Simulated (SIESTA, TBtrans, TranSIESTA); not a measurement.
# 1 layer of Ir in Al(100), on the host's in-plane sites: electron transport, first of a series, part 2 of 4

Aim: the trend of the conductance over a series that starts from 1 layer of Ir in Al(100), on the host's in-plane sites. The current runs along the third cell vector; the first and last atoms are layers of the leads.

SIESTA 5.4.2, TranSIESTA 5.4.2 and TBtrans 5.4.2; LDA, numerical atomic orbitals (DZP), PseudoDojo norm-conserving files converted to PSML; Green functions with half-infinite leads (the session's first sound run).

So far. Step 2 (Bulk run of the lead): SIESTA lists orbital radii in bohr. The longest on the lead's atoms, 7.95 bohr, is 4.21 Å, so two such orbitals overlap up to 8.42 Å; the nearest atoms of layers two apart are 10.30 Å apart. The projectors of the pseudopotentials let the Hamiltonian reach a little farther than the overlap. Step 3 (The junction at zero bias, 14 atoms, case layers 1): The open region is not held to a fixed charge; it ends 4.4e-4 electron over neutrality, which is small.

**4. T(E) at 0 V, 14 atoms, case layers 1**

This step: LDA, numerical atomic orbitals (DZP), PseudoDojo norm-conserving files converted to PSML; open system by non-equilibrium Green functions (TBtrans 5.4.2).

T(E) comes from the Green function of the saved Hamiltonian with both leads attached, energy by energy.

The input, TBT.fdf:

```
TS.Voltage 0 eV
%block TBT.k
  18 0 0 0.0
  0 18 0 0.0
  0 0 1 0.0
%endblock TBT.k
%block TBT.Contour.line
  from -1.02 eV to 1.02 eV
  delta 0.04 eV
  method mid-rule
%endblock TBT.Contour.line
TBT.T.Bulk true
TBT.DOS.Gf true
TBT.T.Eig 0
TBT.Elecs.Eta 0.0001 eV
%include DEV.fdf
```

Launch:

```bash
OMP_NUM_THREADS=1 mpirun -n 8 tbtrans TBT.fdf > s0.tbt0.out
```

Output:

```text
[set-up: chosen lines alone; mixer, timer, moment and ruler lines and repeats of a warning are left out throughout]
                           *  WELCOME TO TBtrans  *
reinit: Reading from file TBT.fdf
reinit: System Label: DEV
tbt: Number of transport k-points = 164
tbt: Electronic temperature (reference)             =  300.0000 K
tbt: No applied bias
tbt:           >> Electrodes <<
tbt: >> Left
tbt:   Chemical shift                               =    0.000000 eV
tbt:   Electronic temperature                       =  300.000000 K
tbt:   Electrode self-energy imaginary Eta          =  0.1000E-03 eV
tbt: >> Right
tbt:   Chemical shift                               =    0.000000 eV
tbt:   Electronic temperature                       =  300.000000 K
tbt:   Electrode self-energy imaginary Eta          =  0.1000E-03 eV
ts:              >> TBtrans contour <<
 Left principal cell is perfect!
 Right principal cell is perfect!
Region (6): [A]-device
  [ 5 -- 10 ]
  [ 1 -- 4 ]
  [ 5 -- 8 ]
  [ 11 -- 14 ]
  [ 7 -- 10 ]
Region (2): [TRI] device region
tbt: [memory] sum of electrode and sparse: 10.926 MB
tbt: Estimated file size of DEV.TBT.nc: 6.104 MB
[...]
Currents (ensure entire Fermi function window):
Left -> Right, V [V] / I [A]:  0.00000     V /  0.00000     A
Left -> Right, V [V] / P [W]:  0.00000     V /  0.00000     W
```

Run time: 23 s. Hardware: 8 MPI ranks of Arm Neoverse V2, shared host; peak memory 0.39 GiB.

This step gave:

```yaml
transmission_at_the_fermi_level: 0.7993
open_channels_of_the_lead: 1.706
conductance: 0.7994 G₀
conductance_per_area: 7.59e14 S/m²
```

One spin. The transmission by energy, zero at the Fermi level:

```csv
energy (eV),transmission
-1.000,0.867
-0.920,0.849
-0.880,0.844
-0.800,0.840
-0.720,0.877
-0.640,0.884
-0.600,0.884
-0.520,0.872
-0.440,0.856
-0.360,0.820
-0.320,0.802
-0.240,0.793
-0.160,0.773
-0.120,0.750
-0.040,0.795
0.000,0.799
0.040,0.807
0.080,0.814
0.120,0.810
0.160,0.785
0.240,0.797
0.320,0.790
0.360,0.747
0.440,0.726
0.520,0.725
0.600,0.762
0.640,0.763
0.680,0.769
0.720,0.748
0.800,0.742
0.880,0.762
0.920,0.754
1.000,0.733
```

At the mean Fermi level; k in fractions of b1, b2. Transmission by k, the first 40 of 164 rows:

```csv
k1,k2,weight,t
-0.4444,0,0.006173,1.069
-0.3889,0,0.006173,0.8082
-0.3333,0,0.006173,0.664
-0.2778,0,0.006173,0.4049
-0.2222,0,0.006173,0.4105
-0.1667,0,0.006173,0.3541
-0.1111,0,0.006173,0.2814
-0.05556,0,0.006173,0.2004
0,0,0.003086,0.1671
0.5,0,0.003086,1.198
-0.4444,0.05556,0.006173,1.091
-0.3889,0.05556,0.006173,0.5751
-0.3333,0.05556,0.006173,0.9624
-0.2778,0.05556,0.006173,0.4361
-0.2222,0.05556,0.006173,0.4748
-0.1667,0.05556,0.006173,0.4268
-0.1111,0.05556,0.006173,0.3307
-0.05556,0.05556,0.006173,0.241
0,0.05556,0.006173,0.2004
0.05556,0.05556,0.006173,0.241
0.1111,0.05556,0.006173,0.3307
0.1667,0.05556,0.006173,0.4268
0.2222,0.05556,0.006173,0.4748
0.2778,0.05556,0.006173,0.4361
0.3333,0.05556,0.006173,0.9624
0.3889,0.05556,0.006173,0.5751
0.4444,0.05556,0.006173,1.091
0.5,0.05556,0.006173,1.269
-0.4444,0.1111,0.006173,1.244
-0.3889,0.1111,0.006173,0.2979
-0.3333,0.1111,0.006173,0.2952
-0.2778,0.1111,0.006173,0.3747
-0.2222,0.1111,0.006173,0.6116
-0.1667,0.1111,0.006173,0.5946
-0.1111,0.1111,0.006173,0.4735
-0.05556,0.1111,0.006173,0.3307
0,0.1111,0.006173,0.2814
0.05556,0.1111,0.006173,0.3307
0.1111,0.1111,0.006173,0.4735
0.1667,0.1111,0.006173,0.5946
```

Mulliken DOS an atom, one spin over height of the atomic layer and energy from the Fermi level.

Ten even steps from '_' (0.13 states/eV) to '@' (1.85 states/eV), each cell a mean:
```
____________
____________
____________
____________
____________
____________
____________
____________
____________
____________
____________
____________
____________
____________
____________
____::______
____..______
____..______
____..______
____::______
____@@______
____**______
```
Columns: height of the atomic layer (Å) from 9.09 to 18.9; rows upwards: energy from the Fermi level (eV) from -1 to 1.

One spin. Open channels of the lead against energy, zero at the Fermi level:

energy (eV), open channels of the lead and a bar from the least value:
```
   -1.000       1.55 ###
   -0.960       1.57 #####
   -0.880       1.58 ######
   -0.840       1.56 ####
   -0.800       1.56 ####
   -0.720       1.56 ####
   -0.680       1.57 #####
   -0.640       1.53 ##
   -0.560       1.53 ##
   -0.520       1.56 ####
   -0.440       1.56 ####
   -0.400       1.51 
   -0.360       1.53 ##
   -0.280       1.56 ####
   -0.240       1.55 ###
   -0.200       1.56 ####
   -0.120       1.61 ########
   -0.080       1.68 ##############
   -0.040       1.71 ################
    0.000       1.71 ################
    0.040       1.71 ################
    0.080       1.71 ################
    0.120       1.71 ################
    0.200       1.75 ###################
    0.240       1.80 #######################
    0.280       1.80 #######################
    0.360       1.67 #############
    0.400       1.70 ###############
    0.440       1.70 ###############
    0.520       1.68 #############
    0.560       1.70 ###############
    0.640       1.75 ###################
    0.680       1.80 #######################
    0.720       1.77 #####################
    0.800       1.80 #######################
    0.840       1.77 #####################
    0.880       1.81 ########################
    0.960       1.86 ############################
    1.000       1.89 ##############################
```

One spin; device region. The density of states, device by energy, zero at the Fermi level; read off at these points:

```csv
energy (eV),"density of states, device (states/eV)"
-1.000,1.58
-0.960,1.54
-0.920,5.48
-0.880,1.56
-0.840,1.48
-0.800,1.40
-0.720,1.26
-0.680,1.20
-0.640,1.15
-0.560,1.11
-0.520,1.12
-0.440,1.09
-0.400,2.44
-0.360,1.13
-0.280,1.09
-0.240,1.10
-0.200,1.09
-0.120,1.04
-0.080,1.09
-0.040,1.12
0.000,1.12
0.040,1.13
0.080,1.14
0.120,1.12
0.200,1.12
0.240,1.15
0.280,1.18
0.360,1.08
0.400,1.14
0.440,1.04
0.520,1.02
0.560,1.03
0.640,1.05
0.680,1.07
0.720,1.05
0.800,1.05
0.840,1.08
0.880,1.13
0.960,1.15
1.000,1.16
```

The conductance is 0.799 G0. By hand: With G0 = 2e²/h = 77.48 µS, G = 0.799 × 77.48 µS = 61.9 µS, a resistance of 16.1 kΩ a cell. Per area that is a resistance of 0.00132 Ω µm², or 0.699 fΩ m² once the contact resistance of the lead's 1.702 channels (thermal mean) is taken off.

**5. The junction at zero bias, 14 atoms, case layers 2**

This step: LDA, numerical atomic orbitals (DZP), PseudoDojo norm-conserving files converted to PSML; open system by non-equilibrium Green functions (TranSIESTA 5.4.2).

System of this step: 2 layers of Ir in Al(100), on the host's in-plane sites. The cell holds 14 atoms: 12 Al and 2 Ir. Its edges and angles: a = 2.857 Å, b = 2.857 Å, c = 27.791 Å, α = 90.0°, β = 90.0°, γ = 90.0°. Regions: left electrode layer, 4 atoms (4 Al); scattering region, 6 atoms (4 Al and 2 Ir); right electrode layer, 4 atoms (4 Al). The structure's axis is c.

Changed here: layers 2.

The input, DEV.fdf:

```
SystemLabel DEV
NumberOfAtoms 14
NumberOfSpecies 2
%block ChemicalSpeciesLabel
  1 13 Al
  2 77 Ir
%endblock ChemicalSpeciesLabel
LatticeConstant 1.0 Ang
%block LatticeVectors
  2.856711 0.000000 0.000000
  0.000000 2.856711 0.000000
  0.000000 0.000000 27.791159
%endblock LatticeVectors
AtomicCoordinatesFormat Ang
%block AtomicCoordinatesAndAtomicSpecies
  0.000000 0.000000 1.010000 1
  1.428356 1.428356 3.030000 1
  0.000000 0.000000 5.050000 1
  1.428356 1.428356 7.070000 1
  0.000000 0.000000 9.090000 1
  1.428356 1.428356 11.110000 1
  0.000000 0.000000 13.007790 2
  1.428356 1.428356 14.783370 2
  0.000000 0.000000 16.681159 1
  1.428356 1.428356 18.701159 1
  0.000000 0.000000 20.721159 1
  1.428356 1.428356 22.741159 1
  0.000000 0.000000 24.761159 1
  1.428356 1.428356 26.781159 1
%endblock AtomicCoordinatesAndAtomicSpecies
XC.Functional LDA
XC.Authors PW92
PAO.BasisSize DZP
PAO.EnergyShift 0.01 Ry
PAO.SplitNorm 0.15
Mesh.Cutoff 300 Ry
ElectronicTemperature 300 K
Spin non-polarized
MaxSCFIterations 200
SCF.MustConverge true
SCF.DM.Tolerance 0.002
SCF.H.Tolerance 0.03 eV
TS.SCF.DM.Tolerance 0.0001
TS.SCF.H.Tolerance 2.205e-04 Ry
SCF.Mixer.Method Pulay
SCF.Mixer.Weight 0.05
SCF.Mixer.History 10
WriteMullikenPop 1
%block kgrid.MonkhorstPack
  10 0 0 0.0
  0 10 0 0.0
  0 0 2 0.0
%endblock kgrid.MonkhorstPack
%block TS.Elecs
  Left
  Right
%endblock TS.Elecs
%block TS.Elec.Left
  HS ELEC.TSHS
  DM-init bulk
  chemical-potential Left
  semi-inf-direction -A3
  electrode-position 1
  bulk true
  Eta 0.0001 eV
  Out-of-core true
  tbt.Out-of-core false
%endblock TS.Elec.Left
%block TS.Elec.Right
  HS ELEC.TSHS
  DM-init bulk
  chemical-potential Right
  semi-inf-direction +A3
  electrode-position end -1
  bulk true
  Eta 0.0001 eV
  Out-of-core true
  tbt.Out-of-core false
%endblock TS.Elec.Right
%block TS.ChemPots
  Left
  Right
%endblock TS.ChemPots
%block TS.ChemPot.Left
  mu V/2
  contour.eq
    begin
      C-Left
      T-Left
    end
%endblock TS.ChemPot.Left
%block TS.Contour.C-Left
  part circle
  from -120.0 eV + V/2 to -10 kT + V/2
  points 40
  method g-legendre
%endblock TS.Contour.C-Left
%block TS.Contour.T-Left
  part tail
  from prev to inf
  points 10
  method g-fermi
%endblock TS.Contour.T-Left
%block TS.ChemPot.Right
  mu -V/2
  contour.eq
    begin
      C-Right
      T-Right
    end
%endblock TS.ChemPot.Right
%block TS.Contour.C-Right
  part circle
  from -120.0 eV - V/2 to -10 kT - V/2
  points 40
  method g-legendre
%endblock TS.Contour.C-Right
%block TS.Contour.T-Right
  part tail
  from prev to inf
  points 10
  method g-fermi
%endblock TS.Contour.T-Right
TS.Elecs.Neglect.Principal true
TS.Contours.Eq.Pole 2.5 eV
%block TS.Contours.nEq
  neq
%endblock TS.Contours.nEq
%block TS.Contour.nEq.neq
  part line
  from -|V|/2 - 5 kT to |V|/2 + 5 kT
  delta 0.02 eV
  method mid-rule
%endblock TS.Contour.nEq.neq
Diag.ParallelOverK true
SaveElectrostaticPotential true
DM.UseSaveDM true
SolutionMethod transiesta
TS.Voltage 0 eV
TS.SCF.dQ.Converge false
TS.Contours.nEq.Eta 0.005 eV
```

Launch:

```bash
OMP_NUM_THREADS=1 mpirun -n 8 siesta DEV.fdf > s1.scf0.out
```

Output:

```text
[...]
initatomlists: Number of atoms, orbitals, and projectors:     14   194   280
siesta: k-grid: Number of k-points = 116
ts: Voltage                                         =    0.0000 Volts
Attempting to read DM, EDM from TSDE file... Failed...
Attempting to read DM from file... Failed...
InitMesh: MESH = 30 x 30 x 300 = 270000
[...]
iscf     Eharris(eV)        E_KS(eV)     FreeEng(eV)     dDmax    Ef(eV) dHmax(eV)
[...]
ts-scf:   15    -7293.789605    -7293.783252    -7293.783252  0.000175 -5.012969  0.022958
[...]
ts-scf:   17    -7293.771254    -7293.770363    -7293.770363  0.000085 -5.012969  0.004041
ts-q:    44.925    10.809     1.133    10.809     1.133 -0.126E-02
ts-scf:   18    -7293.771679    -7293.771004    -7293.771004  0.000027 -5.012969  0.001826
[...]
SCF Convergence by DM+H criterion
max |DM_out - DM_in|         :     0.0000273480
max |H_out - H_in|      (eV) :     0.0018264074
     Q(TS) - Q(dev)          :    -0.0012579569
SCF cycle converged after 18 iterations
Total charge                  [Q]  :     69.99874
Excess charge                [dQ]  : -1.25796E-03
siesta:         Total =   -7025.682913
siesta:         Fermi =      -5.012969
Job completed
```

It took 83 s on 8 MPI ranks; peak memory 1.9 GiB.

The open region is not held to a fixed charge; it ends 0.0013 electron under neutrality, which is small. The largest force on an atom between the electrode layers and over 3 Å from them is 1.9 eV/Å, so this geometry lies well off its minimum at this level.

**6. T(E) at 0 V, 14 atoms, case layers 2**

This step: LDA, numerical atomic orbitals (DZP), PseudoDojo norm-conserving files converted to PSML; open system by non-equilibrium Green functions (TBtrans 5.4.2).

TBT.fdf is that of step 4.

Launch:

```bash
OMP_NUM_THREADS=1 mpirun -n 8 tbtrans TBT.fdf > s1.tbt0.out
```

Output:

```text
[set-up: chosen lines alone; mixer, timer, moment and ruler lines and repeats of a warning are left out throughout]
                           *  WELCOME TO TBtrans  *
reinit: Reading from file TBT.fdf
reinit: System Label: DEV
tbt: Number of transport k-points = 164
tbt: Electronic temperature (reference)             =  300.0000 K
tbt: No applied bias
tbt:           >> Electrodes <<
tbt: >> Left
tbt:   Chemical shift                               =    0.000000 eV
tbt:   Electronic temperature                       =  300.000000 K
[...]
tbt:   Electronic temperature                       =  300.000000 K
tbt:   Electrode self-energy imaginary Eta          =  0.1000E-03 eV
ts:              >> TBtrans contour <<
 Left principal cell is perfect!
 Right principal cell is perfect!
Region (6): [A]-device
  [ 5 -- 10 ]
  [ 1 -- 4 ]
  [ 5 -- 8 ]
  [ 11 -- 14 ]
  [ 7 -- 10 ]
Region (2): [TRI] device region
tbt: [memory] sum of electrode and sparse: 10.783 MB
tbt: Estimated file size of DEV.TBT.nc: 6.295 MB
[...]
Currents (ensure entire Fermi function window):
Left -> Right, V [V] / I [A]:  0.00000     V /  0.00000     A
Left -> Right, V [V] / P [W]:  0.00000     V /  0.00000     W
```

Elapsed: 24 s, on 8 MPI ranks; peak memory 0.38 GiB.

One spin. Transmission against energy, zero at the Fermi level:

energy (eV), transmission and a bar from the least value:
```
   -1.000      0.307 ######
   -0.920      0.323 ########
   -0.800      0.273 ##
   -0.720      0.265 #
   -0.600      0.254 
   -0.520      0.272 ##
   -0.440      0.300 #####
   -0.320      0.360 ############
   -0.240      0.310 ######
   -0.160      0.288 ####
   -0.040      0.332 #########
    0.000      0.336 #########
    0.040      0.336 #########
    0.120      0.358 ############
    0.160      0.308 ######
    0.240      0.324 ########
    0.320      0.331 #########
    0.440      0.350 ###########
    0.520      0.364 #############
    0.600      0.388 ###############
    0.720      0.404 #################
    0.800      0.440 #####################
    0.920      0.496 ############################
    1.000      0.515 ##############################
```

The conductance is 0.336 G0, 0.42 times that of the case layers 1. Per area that is a resistance of 0.00313 Ω µm², or 2.51 fΩ m² once the contact resistance of the lead's 1.702 channels (thermal mean) is taken off.

**7. Self-consistent junction, 0 V, 16 atoms, case layers 3**

This step: LDA, numerical atomic orbitals (DZP), PseudoDojo norm-conserving files converted to PSML; open system by non-equilibrium Green functions (TranSIESTA 5.4.2).

System of this step: 3 layers of Ir in Al(100), on the host's in-plane sites. The cell holds 16 atoms: 13 Al and 3 Ir. Its edges and angles: a = 2.857 Å, b = 2.857 Å, c = 31.587 Å, α = 90.0°, β = 90.0°, γ = 90.0°. Regions: left electrode layer, 4 atoms (4 Al); scattering region, 8 atoms (5 Al and 3 Ir); right electrode layer, 4 atoms (4 Al). The structure's axis is c.

Changed here: layers 3.

DEV.fdf: that of step 5 with these lines changed.

```diff
@@ -1,3 +1,3 @@
 SystemLabel DEV
-NumberOfAtoms 14
+NumberOfAtoms 16
 NumberOfSpecies 2
@@ -11,3 +11,3 @@
   0.000000 2.856711 0.000000
-  0.000000 0.000000 27.791159
+  0.000000 0.000000 31.586739
 %endblock LatticeVectors
@@ -23,8 +23,10 @@
   1.428356 1.428356 14.783370 2
-  0.000000 0.000000 16.681159 1
-  1.428356 1.428356 18.701159 1
-  0.000000 0.000000 20.721159 1
-  1.428356 1.428356 22.741159 1
-  0.000000 0.000000 24.761159 1
-  1.428356 1.428356 26.781159 1
+  0.000000 0.000000 16.558949 2
+  1.428356 1.428356 18.456739 1
+  0.000000 0.000000 20.476739 1
+  1.428356 1.428356 22.496739 1
+  0.000000 0.000000 24.516739 1
+  1.428356 1.428356 26.536739 1
+  0.000000 0.000000 28.556739 1
+  1.428356 1.428356 30.576739 1
 %endblock AtomicCoordinatesAndAtomicSpecies
```

Launch:

```bash
OMP_NUM_THREADS=1 mpirun -n 8 siesta DEV.fdf > s2.scf0.out
```

Output:

```text
[...]
initatomlists: Number of atoms, orbitals, and projectors:     16   226   330
siesta: k-grid: Number of k-points = 116
ts: Voltage                                         =    0.0000 Volts
Attempting to read DM, EDM from TSDE file... Failed...
Attempting to read DM from file... Failed...
InitMesh: MESH = 30 x 30 x 360 = 324000
[...]
iscf     Eharris(eV)        E_KS(eV)     FreeEng(eV)     dDmax    Ef(eV) dHmax(eV)
[...]
ts-scf:   23   -10485.001181   -10485.000272   -10485.000272  0.000194 -5.005007  0.041826
[...]
ts-scf:   25   -10485.000187   -10484.998182   -10484.998182  0.000078 -5.005007  0.003615
ts-q:    64.894    10.809     1.129    10.809     1.168 -0.575E-03
ts-scf:   26   -10484.996073   -10484.997168   -10484.997168  0.000070 -5.005007  0.002245
[...]
SCF Convergence by DM+H criterion
max |DM_out - DM_in|         :     0.0000701815
max |H_out - H_in|      (eV) :     0.0022451907
     Q(TS) - Q(dev)          :    -0.0005748859
SCF cycle converged after 26 iterations
Total charge                  [Q]  :     89.99943
Excess charge                [dQ]  : -5.74886E-04
siesta:         Total =  -10216.909077
siesta:         Fermi =      -5.005007
Job completed
```

Wall time 2.3 min (8 MPI ranks); peak memory 2 GiB.

The open region is not held to a fixed charge; it ends 5.7e-4 electron under neutrality, which is small. The largest force on an atom between the electrode layers and over 3 Å from them is 1.7 eV/Å, so this geometry lies well off its minimum at this level.

**8. T(E) at 0 V, 16 atoms, case layers 3**

This step: LDA, numerical atomic orbitals (DZP), PseudoDojo norm-conserving files converted to PSML; open system by non-equilibrium Green functions (TBtrans 5.4.2).

TBT.fdf is that of step 6.

Launch:

```bash
OMP_NUM_THREADS=1 mpirun -n 8 tbtrans TBT.fdf > s2.tbt0.out
```

Output:

```text
[set-up: chosen lines alone; mixer, timer, moment and ruler lines and repeats of a warning are left out throughout]
                           *  WELCOME TO TBtrans  *
reinit: Reading from file TBT.fdf
reinit: System Label: DEV
tbt: Number of transport k-points = 164
tbt: Electronic temperature (reference)             =  300.0000 K
tbt: No applied bias
tbt:           >> Electrodes <<
tbt: >> Left
tbt:   Chemical shift                               =    0.000000 eV
tbt:   Electronic temperature                       =  300.000000 K
[...]
tbt:   Electronic temperature                       =  300.000000 K
tbt:   Electrode self-energy imaginary Eta          =  0.1000E-03 eV
ts:              >> TBtrans contour <<
 Left principal cell is perfect!
 Right principal cell is perfect!
Region (8): [A]-device
  [ 5 -- 12 ]
  [ 1 -- 4 ]
  [ 5 -- 8 ]
  [ 13 -- 16 ]
  [ 9 -- 12 ]
Region (2): [TRI] device region
tbt: [memory] sum of electrode and sparse: 11.864 MB
tbt: Estimated file size of DEV.TBT.nc: 7.316 MB
[...]
Currents (ensure entire Fermi function window):
Left -> Right, V [V] / I [A]:  0.00000     V /  0.00000     A
Left -> Right, V [V] / P [W]:  0.00000     V /  0.00000     W
```

It took 24 s on 8 MPI ranks; peak memory 0.44 GiB.

One spin. Table of transmission by energy, zero at the Fermi level:

```csv
energy (eV),transmission
-1.000,0.575
-0.960,0.572
-0.920,0.581
-0.880,0.551
-0.840,0.541
-0.800,0.570
-0.720,0.554
-0.680,0.518
-0.640,0.494
-0.560,0.468
-0.520,0.490
-0.440,0.447
-0.400,0.435
-0.360,0.457
-0.280,0.410
-0.240,0.402
-0.200,0.387
-0.120,0.388
-0.080,0.428
-0.040,0.456
0.000,0.441
0.040,0.443
0.080,0.451
0.120,0.483
0.200,0.569
0.240,0.574
0.280,0.528
0.360,0.509
0.400,0.521
0.440,0.508
0.520,0.507
0.560,0.490
0.640,0.525
0.680,0.549
0.720,0.552
0.800,0.589
0.840,0.608
0.880,0.615
0.960,0.561
1.000,0.532
```

The conductance is 0.445 G0, 0.56 times that of the case layers 1. Per area that is a resistance of 0.00237 Ω µm², or 1.75 fΩ m² once the contact resistance of the lead's 1.702 channels (thermal mean) is taken off.

(Part 2 of 4 ends here.)

[Logs are printed without paths, hosts, clocks, repeated set-up lines and the standing remarks that a program may print on its own settings, such as how far it seeks lower states.]

[Hosts, paths, dates, database ids (printed as entryN), source tags and the programs' standing remarks are cut or masked in the printed files.]

[The hand estimate by Mott's formula is printed only where it lies within 25 % of the full integral.]
